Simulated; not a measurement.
### Ag in Al(111), 2x2: scattering by a point defect

The cell holds 44 atoms: 43 Al and 1 Ag. Its edges and angles: a = 5.725 Å, b = 5.725 Å, c = 25.761 Å, α = 86.8°, β = 93.2°, γ = 120.0°. It derives from Al. Regions: lead, 24 atoms (24 Al); scattering region, 20 atoms (19 Al and 1 Ag). The structure is stacked along c, and the current runs across the ab planes.

| Item | Value |
| --- | --- |
| method | plane-wave DFT, PBE, PAW files; ballistic transport by layer matching (Landauer), zero bias; PAW set soft_1 (and 1 further level or step) |
| program | unnamed code |
| settings of one run | cutoff 420 eV, 5×5×1 k-mesh, Fermi-Dirac occupations, smearing width 0.1 eV, face Al(111), defect Ag, site substitutional, lateral cell 2x2, PAW set soft 1 |
| cost | 1 run, 3.9 min in all on 4 threads of Intel Xeon Platinum 8259CL at 2.50GHz (Skylake/Cascade Lake), shared host (the runs of this entry) |
| share of channels that pass, rigid | 0.824 |
| area resistance, rigid | 0.141 fΩ m² |
| resistivity per at.% from the area resistance, times 3/4, rigid | 1.80 µΩ cm |

The plane of defects adds 0.14 fΩ m². Scaled to one atomic per cent that is 2.4 µΩ cm as it stands and 1.8 with the factor 3/4 for isotropic scattering on a spherical Fermi surface; with the reflection in place of the resistance taken as linear in the density it would be 1.5. These are rough estimates of the dilute value, not bounds. One Ag in each 2x2 cell reflects 18 % of the lead's channels.

[Hosts, paths, dates, database ids (printed as entryN), source tags and the programs' standing remarks are cut or masked in the printed files.]
